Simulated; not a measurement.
## NO on Ta(110): change of the work function

How does NO on the longbridge site change the work function of Ta(110) as the layer fills?

Method: plane-wave DFT, LDA, built-in PAW, in the first sound run; inputs show where later runs differ.

## Step 1: The structure

The cell holds 4 atoms: 4 Ta. Cell: a = 2.867 Å, b = 2.867 Å, c = 25.022 Å, α = 90.0°, β = 90.0°, γ = 70.5°. Vacuum lies along c.

## Step 2: The clean slab

The bare slab comes first, as the zero from which every change is counted. The two lowest layers are held at bulk places and the upper ones relax. The dipole correction removes the false field that a one-sided slab makes across the periodic vacuum, so each face gets a flat vacuum level of its own.

Contents of input.yaml:

```yaml
crystal:
  lattice:
    - [2.3405234457, -1.655, 0.0]
    - [2.3405234457, 1.655, 0.0]
    - [0.0, 0.0, 25.0215703372]
  atoms:
    - { symbol: Ta, position: [0.0, 0.0, 0.3596896549] }
    - { symbol: Ta, position: [0.5, 0.5, 0.453229885] }
    - { symbol: Ta, position: [0.0, 0.0, 0.546770115] }
    - { symbol: Ta, position: [0.5, 0.5, 0.6403103451] }
kpoints:
  mp_grid: { grid: [11, 11, 1] }
hamiltonian:
  xc: lda
scf:
  occupations: { method: fermi_dirac, width: 0.1 }
  convergence: { dr2_threshold: 1.0e-08 }
efield:
  axis: 3
  dipole_correction: true
  ramp_position: 0.97
  ramp_width: 0.06
relax:
  f_tol: 0.02
  max_steps: 60
  constraints: [{ sites: [0, 1] }]
output:
  write_potential: true
  write_density: true
  volumetric_format: npy
```

On the command line:

```sh
dft run input.yaml --threads 4 --pin off --max-ram 6144MiB --backend cpu --events-out ev --progress --plain --runs-dir out
```

Numbers of over 12 decimals in the logs are rounded to 6 here.

Log:

```text
Engine: dft, x86_64-unknown-linux-gnu
Pseudopotentials: kind: paw
Pseudopotential: Ta, paw, valence charge 13, recommended cutoff 420 eV (normal), Ta.paw
Functional definition: SPW92
  exchange = slater_x
  correlation = pw_c
Crystal: 4 atoms, lattice volume = 193.845 Å³
Basis set: ecut = 420 eV, 3793 PW (Γ)
Bands: 32, of which v1, the nominal top of the filled ones, is band 26 counted from 1 (25 counted from 0)
Symmetry: 4 space group operations
k-points: 36 of 121
Non-local potential: Ta, projectors of the file, l = 0: 3, l = 1: 2, l = 2: 2, l = 3: 1
PAW form: soft (Blöchl's): semilocal exchange-correlation on the pseudo side does not see the compensation charge
PAW frozen core: Ta, regenerated for the run's functional, and the local potential with it (the file was generated under x = pbe(κ = 0.804, μ = 0.219515), c = pbe(β = 0.066725))
PAW one-centre angular grid: Ta, 590 points (default); XC on 64 Gauss nodes
Initial density: superposition of atomic densities (neutral atoms: chi_scale 0, normalization atom), corrected by the library's trained network
Initial wavefunctions: pseudopotential atomic-orbital guess
Functional: x = slater, c = lda
SCF iter   1: F=—  HF=-38727.747466 eV  |F-HF|=—  |Δ(HF+E_count)|=         —  Δρ=6.83e-3  dr2=1.59e0  ethr=1.77e-3  p=0.000 e·Å  D=1.48e-13 V/Å  ΔV_dip=-0.00 eV  dr2_dipole=1.79e-8  V_vac-E_F(+/−)=5.36/5.36 eV  ⟨swp⟩=7.4  Hψ=5613  notcnv=0
efield: sawtooth ramp at fractional position 0.9700 (set: `efield.ramp_position`, or a place that a band, a saddle search or an elastic batch's reference lends), width 0.0600; the density the first Hamiltonian is built on has a dipole p = 0.000 e·Å; the dipole correction subtracts the counter field D = 1.48e-13 V/Å, which shifts the + side's vacuum level by -0.00 eV against the − side's; the planar-averaged density in the ramp window peaks in size at 1.7e-5 e/Å³
preconditioner: auto → LDOS  [metal: Δε(μ)=0.008 eV  Ē_g=3.821 eV  σ=0.100 eV  W_gap=0.02  n_scr=16 (ndim 8)  ℏωp=11.9 eV  f_vac=0.544  D(μ)=5.12/eV (n_scr^D=16)  β→1.0]
SCF iter   2: F=—  HF=-38727.686622 eV  |F-HF|=—  |Δ(HF+E_count)|=   6.08e-2  Δρ=2.16e-3  dr2=3.06e-2  ethr=1.77e-3  p=-0.000 e·Å  D=-5.08e-6 V/Å  ΔV_dip=0.00 eV  dr2_dipole=2.60e-8  V_vac-E_F(+/−)=5.05/5.05 eV  ⟨swp⟩=2.2  Hψ=1512  notcnv=0
SCF iter   3: F=—  HF=-38727.685797 eV  |F-HF|=—  |Δ(HF+E_count)|=   8.24e-4  Δρ=6.51e-4  dr2=6.13e-3  ethr=5.89e-5  p=-0.000 e·Å  D=-2.95e-6 V/Å  ΔV_dip=0.00 eV  dr2_dipole=1.31e-10  V_vac-E_F(+/−)=5.07/5.07 eV  ⟨swp⟩=2.1  Hψ=1597  notcnv=0
SCF iter   4: F=—  HF=-38727.685587 eV  |F-HF|=—  |Δ(HF+E_count)|=   2.10e-4  Δρ=1.84e-4  dr2=1.21e-4  ethr=1.18e-5  p=-0.000 e·Å  D=-1.52e-6 V/Å  ΔV_dip=0.00 eV  dr2_dipole=2.57e-10  V_vac-E_F(+/−)=5.04/5.04 eV  ⟨swp⟩=2.0  Hψ=1345  notcnv=0
SCF iter   5: F=—  HF=-38727.685585 eV  |F-HF|=—  |Δ(HF+E_count)|=   2.40e-6  Δρ=5.59e-5  dr2=8.86e-6  ethr=2.33e-7  p=-0.000 e·Å  D=-7.28e-7 V/Å  ΔV_dip=0.00 eV  dr2_dipole=7.37e-12  V_vac-E_F(+/−)=5.04/5.04 eV  ⟨swp⟩=3.3  Hψ=2384  notcnv=0
SCF iter   6: F=—  HF=-38727.685465 eV  |F-HF|=—  |Δ(HF+E_count)|=   1.20e-4  Δρ=1.94e-5  dr2=1.18e-6  ethr=1.70e-8  p=-0.000 e·Å  D=-3.09e-7 V/Å  ΔV_dip=0.00 eV  dr2_dipole=2.36e-12  V_vac-E_F(+/−)=5.04/5.04 eV  ⟨swp⟩=2.0  Hψ=1762  notcnv=0
SCF iter   7: F=—  HF=-38727.685465 eV  |F-HF|=—  |Δ(HF+E_count)|=   1.31e-7  Δρ=5.21e-6  dr2=4.39e-8  ethr=2.26e-9  p=-0.000 e·Å  D=-1.54e-7 V/Å  ΔV_dip=0.00 eV  dr2_dipole=4.22e-13  V_vac-E_F(+/−)=5.04/5.04 eV  ⟨swp⟩=2.1  Hψ=1763  notcnv=0
SCF iter   8: F=-38727.685465 eV  HF=-38727.685465 eV  |F-HF|=1.27e-9  |Δ(HF+E_count)|=   1.81e-8  Δρ=1.25e-6  dr2=2.71e-9  ethr=1.92e-11  p=-0.000 e·Å  D=-6.40e-8 V/Å  ΔV_dip=0.00 eV  dr2_dipole=9.39e-15  V_vac-E_F(+/−)=5.04/5.04 eV  ⟨swp⟩=11.1  Hψ=8760  notcnv=0
SCF 1 converged in 8 iterations: F = -38727.685465 eV  dr2 = 2.71e-9
  greatest PAW one-centre occupation: 1.000 electrons in one spin orbital (limit 2), on the Ta atom at site 1 (counted from 0), in its partial waves of l = 0
relax step   1: F+E_penalty+E_count = -38727.68546502 eV  Δ(F+E_penalty+E_count) = +0.000e0 eV  max|allowed force component| = 9.861e-1 eV/Å  Δτ_max = 0.0000 Å  (8 SCF iters, accepted)
Initial density: handed on by an earlier stage of this run
Initial wavefunctions: those handed on with the density
iter 1 solved again at ethr=2.65e-3 eV; its pass at ethr=3.10e-3 eV (dr2=1.38e0 eV) is discarded
SCF iter   1: F=—  HF=-38727.905513 eV  |F-HF|=—  |Δ(HF+E_count)|=         —  Δρ=1.02e-2  dr2=1.24e0  ethr=2.65e-3  p=0.000 e·Å  D=8.44e-7 V/Å  ΔV_dip=-0.00 eV  dr2_dipole=1.82e-2  V_vac-E_F(+/−)=5.07/5.07 eV  ⟨swp⟩=1.0  Hψ=4674  notcnv=0
efield: sawtooth ramp at fractional position 0.9700 (set: `efield.ramp_position`, or a place that a band, a saddle search or an elastic batch's reference lends), width 0.0600; the density the first Hamiltonian is built on has a dipole p = 0.000 e·Å; the dipole correction subtracts the counter field D = 8.44e-7 V/Å, which shifts the + side's vacuum level by -0.00 eV against the − side's; the planar-averaged density in the ramp window peaks in size at 9.2e-6 e/Å³
preconditioner: auto → LDOS  [metal: Δε(μ)=0.020 eV  Ē_g=3.937 eV  σ=0.100 eV  W_gap=0.05  n_scr=16 (ndim 8)  ℏωp=11.9 eV  f_vac=0.556  D(μ)=4.61/eV (n_scr^D=16)  β→1.0]
SCF iter   2: F=—  HF=-38727.842466 eV  |F-HF|=—  |Δ(HF+E_count)|=   6.30e-2  Δρ=6.41e-3  dr2=3.96e-1  ethr=2.38e-3  p=0.015 e·Å  D=1.42e-2 V/Å  ΔV_dip=-0.35 eV  dr2_dipole=1.76e-3  V_vac-E_F(+/−)=4.68/5.04 eV  ⟨swp⟩=3.0  Hψ=1855  notcnv=0
SCF iter   3: F=—  HF=-38727.796329 eV  |F-HF|=—  |Δ(HF+E_count)|=   4.61e-2  Δρ=1.78e-3  dr2=3.11e-2  ethr=7.62e-4  p=0.006 e·Å  D=5.78e-3 V/Å  ΔV_dip=-0.14 eV  dr2_dipole=1.02e-3  V_vac-E_F(+/−)=4.91/5.05 eV  ⟨swp⟩=2.9  Hψ=2152  notcnv=0
SCF iter   4: F=—  HF=-38727.791488 eV  |F-HF|=—  |Δ(HF+E_count)|=   4.84e-3  Δρ=3.85e-4  dr2=6.10e-4  ethr=5.99e-5  p=0.007 e·Å  D=6.15e-3 V/Å  ΔV_dip=-0.15 eV  dr2_dipole=2.16e-6  V_vac-E_F(+/−)=4.89/5.05 eV  ⟨swp⟩=2.9  Hψ=2002  notcnv=0
SCF iter   5: F=—  HF=-38727.791555 eV  |F-HF|=—  |Δ(HF+E_count)|=   6.62e-5  Δρ=1.13e-4  dr2=3.52e-5  ethr=1.17e-6  p=0.006 e·Å  D=5.94e-3 V/Å  ΔV_dip=-0.15 eV  dr2_dipole=1.12e-6  V_vac-E_F(+/−)=4.90/5.05 eV  ⟨swp⟩=2.3  Hψ=1632  notcnv=0
SCF iter   6: F=—  HF=-38727.791570 eV  |F-HF|=—  |Δ(HF+E_count)|=   1.57e-5  Δρ=3.33e-5  dr2=1.30e-5  ethr=6.78e-8  p=0.006 e·Å  D=5.74e-3 V/Å  ΔV_dip=-0.14 eV  dr2_dipole=4.38e-6  V_vac-E_F(+/−)=4.90/5.04 eV  ⟨swp⟩=2.3  Hψ=1832  notcnv=0
[...]
SCF iter   3: F=—  HF=-38727.804915 eV  |F-HF|=—  |Δ(HF+E_count)|=   1.04e-2  Δρ=2.33e-3  dr2=3.73e-2  ethr=2.09e-4  p=0.007 e·Å  D=6.30e-3 V/Å  ΔV_dip=-0.16 eV  dr2_dipole=5.91e-4  V_vac-E_F(+/−)=4.91/5.07 eV  ⟨swp⟩=3.2  Hψ=2366  notcnv=0
SCF iter   4: F=—  HF=-38727.797953 eV  |F-HF|=—  |Δ(HF+E_count)|=   6.96e-3  Δρ=7.16e-4  dr2=5.32e-3  ethr=7.18e-5  p=0.006 e·Å  D=5.26e-3 V/Å  ΔV_dip=-0.13 eV  dr2_dipole=1.41e-4  V_vac-E_F(+/−)=4.94/5.08 eV  ⟨swp⟩=2.1  Hψ=1564  notcnv=0
SCF iter   5: F=—  HF=-38727.797560 eV  |F-HF|=—  |Δ(HF+E_count)|=   3.94e-4  Δρ=1.44e-4  dr2=2.13e-4  ethr=1.02e-5  p=0.005 e·Å  D=4.96e-3 V/Å  ΔV_dip=-0.12 eV  dr2_dipole=2.32e-5  V_vac-E_F(+/−)=4.95/5.07 eV  ⟨swp⟩=2.3  Hψ=1647  notcnv=0
SCF iter   6: F=—  HF=-38727.797551 eV  |F-HF|=—  |Δ(HF+E_count)|=   9.08e-6  Δρ=3.37e-5  dr2=1.24e-5  ethr=4.10e-7  p=0.005 e·Å  D=4.68e-3 V/Å  ΔV_dip=-0.12 eV  dr2_dipole=2.31e-6  V_vac-E_F(+/−)=4.95/5.07 eV  ⟨swp⟩=2.2  Hψ=1629  notcnv=0
SCF iter   7: F=—  HF=-38727.797547 eV  |F-HF|=—  |Δ(HF+E_count)|=   3.68e-6  Δρ=9.19e-6  dr2=4.90e-7  ethr=2.39e-8  p=0.005 e·Å  D=4.56e-3 V/Å  ΔV_dip=-0.11 eV  dr2_dipole=3.07e-8  V_vac-E_F(+/−)=4.95/5.07 eV  ⟨swp⟩=2.2  Hψ=1790  notcnv=0
SCF iter   8: F=—  HF=-38727.797427 eV  |F-HF|=—  |Δ(HF+E_count)|=   1.20e-4  Δρ=2.90e-6  dr2=4.80e-8  ethr=9.42e-10  p=0.005 e·Å  D=4.53e-3 V/Å  ΔV_dip=-0.11 eV  dr2_dipole=2.27e-10  V_vac-E_F(+/−)=4.96/5.07 eV  ⟨swp⟩=2.6  Hψ=2142  notcnv=0
SCF iter   9: F=-38727.797427 eV  HF=-38727.797427 eV  |F-HF|=1.32e-9  |Δ(HF+E_count)|=   2.01e-8  Δρ=8.74e-7  dr2=2.13e-9  ethr=1.92e-11  p=0.005 e·Å  D=4.52e-3 V/Å  ΔV_dip=-0.11 eV  dr2_dipole=5.57e-10  V_vac-E_F(+/−)=4.96/5.07 eV  ⟨swp⟩=10.9  Hψ=8866  notcnv=0
SCF 3 converged in 9 iterations: F = -38727.797427 eV  dr2 = 2.13e-9
relax step   3: F+E_penalty+E_count = -38727.79742696 eV  Δ(F+E_penalty+E_count) = -5.980e-3 eV  max|allowed force component| = 5.219e-1 eV/Å  Δτ_max = 0.1722 Å  (9 SCF iters, accepted)
[...]
relax step   4: F+E_penalty+E_count = -38727.81675758 eV  Δ(F+E_penalty+E_count) = -1.933e-2 eV  max|allowed force component| = 2.027e-2 eV/Å  Δτ_max = 0.0738 Å  (8 SCF iters, accepted)
SCF iter   1: F=—  HF=-38727.816939 eV  |F-HF|=—  |Δ(HF+E_count)|=         —  Δρ=2.05e-4  dr2=1.15e-3  ethr=2.13e-5  p=0.005 e·Å  D=4.94e-3 V/Å  ΔV_dip=-0.12 eV  dr2_dipole=2.12e-4  V_vac-E_F(+/−)=4.93/5.06 eV  ⟨swp⟩=1.3  Hψ=1738  notcnv=0
efield: sawtooth ramp at fractional position 0.9700 (set: `efield.ramp_position`, or a place that a band, a saddle search or an elastic batch's reference lends), width 0.0600; the density the first Hamiltonian is built on has a dipole p = 0.005 e·Å; the dipole correction subtracts the counter field D = 4.94e-3 V/Å, which shifts the + side's vacuum level by -0.12 eV against the − side's; the planar-averaged density in the ramp window peaks in size at 9.8e-7 e/Å³
preconditioner: auto → LDOS  [metal: Δε(μ)=0.024 eV  Ē_g=3.907 eV  σ=0.100 eV  W_gap=0.06  n_scr=16 (ndim 8)  ℏωp=11.9 eV  f_vac=0.560  D(μ)=4.80/eV (n_scr^D=16)  β→1.0]
SCF iter   2: F=—  HF=-38727.816909 eV  |F-HF|=—  |Δ(HF+E_count)|=   2.98e-5  Δρ=6.25e-5  dr2=2.34e-5  ethr=2.20e-6  p=0.005 e·Å  D=4.93e-3 V/Å  ΔV_dip=-0.12 eV  dr2_dipole=1.03e-6  V_vac-E_F(+/−)=4.94/5.06 eV  ⟨swp⟩=1.1  Hψ=1442  notcnv=0
SCF iter   3: F=—  HF=-38727.816908 eV  |F-HF|=—  |Δ(HF+E_count)|=   6.08e-7  Δρ=3.78e-5  dr2=1.07e-5  ethr=4.51e-8  p=0.005 e·Å  D=4.96e-3 V/Å  ΔV_dip=-0.12 eV  dr2_dipole=3.65e-7  V_vac-E_F(+/−)=4.93/5.06 eV  ⟨swp⟩=3.1  Hψ=2145  notcnv=0
SCF iter   4: F=—  HF=-38727.816904 eV  |F-HF|=—  |Δ(HF+E_count)|=   3.94e-6  Δρ=1.45e-5  dr2=2.24e-6  ethr=2.05e-8  p=0.005 e·Å  D=4.97e-3 V/Å  ΔV_dip=-0.12 eV  dr2_dipole=9.46e-8  V_vac-E_F(+/−)=4.93/5.06 eV  ⟨swp⟩=2.1  Hψ=1502  notcnv=0
SCF iter   5: F=—  HF=-38727.816783 eV  |F-HF|=—  |Δ(HF+E_count)|=   1.21e-4  Δρ=3.00e-6  dr2=9.38e-8  ethr=4.31e-9  p=0.005 e·Å  D=4.97e-3 V/Å  ΔV_dip=-0.12 eV  dr2_dipole=3.80e-9  V_vac-E_F(+/−)=4.93/5.06 eV  ⟨swp⟩=2.3  Hψ=1635  notcnv=0
SCF iter   6: F=-38727.816783 eV  HF=-38727.816783 eV  |F-HF|=3.99e-9  |Δ(HF+E_count)|=  1.60e-10  Δρ=6.47e-7  dr2=4.85e-9  ethr=1.92e-11  p=0.005 e·Å  D=4.97e-3 V/Å  ΔV_dip=-0.12 eV  dr2_dipole=1.80e-10  V_vac-E_F(+/−)=4.93/5.06 eV  ⟨swp⟩=11.2  Hψ=9059  notcnv=0
SCF 5 converged in 6 iterations: F = -38727.816783 eV  dr2 = 4.85e-9
relax step   5: F+E_penalty+E_count = -38727.81678304 eV  Δ(F+E_penalty+E_count) = -2.546e-5 eV  max|allowed force component| = 8.025e-4 eV/Å  Δτ_max = 0.0027 Å  (6 SCF iters, accepted)
NSCF: frozen V_eff on 36 k-points
the band table was solved once a step of the walk had ended and its energy, with any forces and stress, was formed, with the checks that follow a solve (5844 applications of the Hamiltonian). They found nothing against the state; the energy, forces and stress were not computed again (output.eigenvalues in the input reference)
WARN: The output density's exchange-correlation potential varies sharply where the density is thin. Do not read a vacuum level from v_tot or v_xc, or from such a field of the output density. On a cell that repeats whose density bears no net charge and no dipole along the vacuum's axis use v_es (v_loc + v_h of the components); under efield.dipole_correction with no amplitude use v_es + v_field, which holds any externa [...]
SCF converged after 6 iterations
Free energy (F): -38727.816783 eV
Harris-Foulkes:  -38727.816783 eV  (|F-HF|=3.99e-9)
Internal energy: -38727.656138 eV  (E = F + TS)
E sigma→0 (E₀):  -38727.736461 eV
Entropy (-TS):   -0.160645 eV (-40.161 meV/atom)
Fermi energy:    3.832934 eV
Dipole field:    D = 0.004956 V/Å  (p = 0.005309 e·Å, saw-weighted, corrected)
Work function:   Φ+ = 4.9343 eV   Φ− = 5.0583 eV
Levels:          The Fermi level and band energies are counted from a zero that moves with the ramp; work functions are not
--- Per-component energies (eV) ---
  E_band       = -1188.946538
  E_kinetic    = 1461.681177
  E_local      = -57279.937058  (includes V_loc(G=0)·N_el)
  E_nonlocal   = 83.689404
  E_hartree    = 27914.600401
  E_xc         = -863.964782
  E_vxc        = -811.962897  (∫ρ·V_xc dr)
  E_paw        = -32595.377286  (= ΣΔE_a)
  E_vpaw       = -471.645295  (= ΣTr[D̂ρ^β])
  E_aug_tail   = 0.000558  (compensation charges beyond the density's cutoff)
  E_efield     = 0.000013  (sawtooth field / dipole correction)
  E_vefield    = 0.023485  (∫n·V_field dr)
  E_ewald      = 22550.615822
  E_core_change = 1.035611  (= ΣΔE_core)
  E_smearing   = -0.160645  (= −TS)
  E_closure    = 0.000000  (closes the sum)
  Σ components = -38727.816783   (vs F -38727.816783, Δ=0.00e0)
--- Forces (eV/Å), atoms counted from 1 ---
  atom   1  Ta     0.00000000     0.00000000     0.96597669
  atom   2  Ta     0.00000000     0.00000000    -0.96683463
  atom   3  Ta     0.00000000     0.00000000     0.00080249
  atom   4  Ta     0.00000000     0.00000000    -0.00002091
  max |Σ_I F_I| component: 7.64e-5 eV/Å
--- Band table (eV; the first three rows and the last of 36) ---
  k-point 0: bands = [... 22 lower, 3.3147, 3.4821, 3.6158, 4.2372, 4.3503, 4.4995, 4.5627, 5.4961, ... 2 higher]
  k-point 1: bands = [... 22 lower, 3.2147, 3.4557, 3.5758, 3.9698, 4.2545, 4.5787, 4.6838, 5.0974, ... 2 higher]
  k-point 2: bands = [... 22 lower, 3.0233, 3.2617, 3.4283, 3.5599, 3.8120, 4.2760, 5.1028, 5.1540, ... 2 higher]
  k-point 35: bands = [... 22 lower, 2.2716, 3.0607, 3.5965, 5.1776, 5.3749, 6.0824, 6.3359, 6.5498, ... 2 higher]
--- Relaxed structure (5 steps of the walk, 5 accepted, 0 SCFs on fresh bases) ---
  F+E_penalty+E_count = -38727.81678304 eV   max|allowed force component| = 8.025e-4 eV/Å
  atoms:
    - { symbol: Ta, position: [0.0, 0.0, 0.3596896549] }
    - { symbol: Ta, position: [0.5, 0.5, 0.453230] }
    - { symbol: Ta, position: [0.0, 0.0, 0.543203] }
    - { symbol: Ta, position: [0.5, 0.5, 0.629325] }
```

Wall time 26 s (4 threads of Intel Xeon Platinum 8259CL at 2.50GHz (Skylake/Cascade Lake), shared host); peak memory 0.77 GiB; 96 s of CPU time.

Relaxation path:

```tsv
step	energy less that of the first step (eV)	largest force component (eV/Å)
1	0.0000	0.9861
2	-0.1060	0.5481
3	-0.1120	0.5219
4	-0.1313	0.0203
5	-0.1313	0.0008
```

The run keeps the 4 symmetry operations that it works with, so distortions that break them were not tested.

The atoms that moved most (Å):

```tsv
atom	dx	dy	dz	length
Ta4	0.000	0.000	-0.275	0.275
Ta3	0.000	0.000	-0.089	0.089
```

Final coordinates:

```xyz
4
Lattice="2.3405 -1.6550 0.0000 2.3405 1.6550 0.0000 0.0000 0.0000 25.0216" Properties=species:S:1:pos:R:3
Ta    0.0000    0.0000    9.0000
Ta    2.3405    0.0000   11.3405
Ta    0.0000    0.0000   13.5918
Ta    2.3405    0.0000   15.7467
```

Numbers from this step:

```yaml
energy_at_zero_smearing: -38727.7365 eV
work_function_upper_face: 4.934 eV
work_function_lower_face: 5.058 eV
dipole_along_the_normal: 0.005309 e·Å
step_between_the_vacuum_levels: -0.1240 eV
```

Running mean over 2.341 Å of the planar mean; the ramp of the sawtooth is left out. Table of electron's electrostatic potential energy less the Fermi level by z:

z (Å), electron's electrostatic potential energy less the Fermi level (eV) and a bar from the least value:
```
      3.5        5.1 ##############################
      4.0        5.1 ##############################
      4.5        5.1 ##############################
      5.0        5.0 ##############################
      5.5        5.0 ##############################
      6.0        4.9 ##############################
      6.5        4.5 #############################
      7.0        3.2 ###########################
      7.5        0.0 #####################
      8.0       -5.0 ############
      8.5       -8.7 #####
      9.0       -9.9 ###
      9.5       -9.9 ###
     10.0       -9.8 ###
     10.5       -9.8 ###
     11.0       -9.8 ###
     11.5       -9.9 ###
     12.0      -10.3 ##
     12.5      -10.6 ##
     13.0      -10.3 ##
     13.5      -10.0 ###
     14.0      -10.6 ##
     14.5      -11.4 
     15.0      -11.3 
     15.5      -10.5 ##
     16.0       -9.6 ###
     16.5       -7.2 ########
     17.0       -2.4 ################
     17.5        1.9 ########################
     18.0        3.9 ############################
     18.5        4.6 #############################
     19.0        4.8 ##############################
     19.5        4.9 ##############################
     20.0        4.9 ##############################
     20.5        4.9 ##############################
     21.0        4.9 ##############################
     21.5        4.9 ##############################
```

The relaxation took 5 steps and lowered the energy by 0.13 eV; the largest force on the free atoms ends at 8.0e-4 eV/Å.

The work function of the upper face is 4.93 eV.

[end of part 1 of 5]

[Logs are printed without paths, hosts, clocks, repeated set-up lines and the standing remarks that a program may print on its own settings, such as how far it seeks lower states.]

[Hosts, paths, dates, database ids (printed as entryN), source tags and the programs' standing remarks are cut or masked in the printed files.]

[Maps of the electrostatic potential energy from the program leave out the sawtooth potential of an applied field or a dipole correction, so their vacuum need not be flat; planar profiles and work functions include it.]
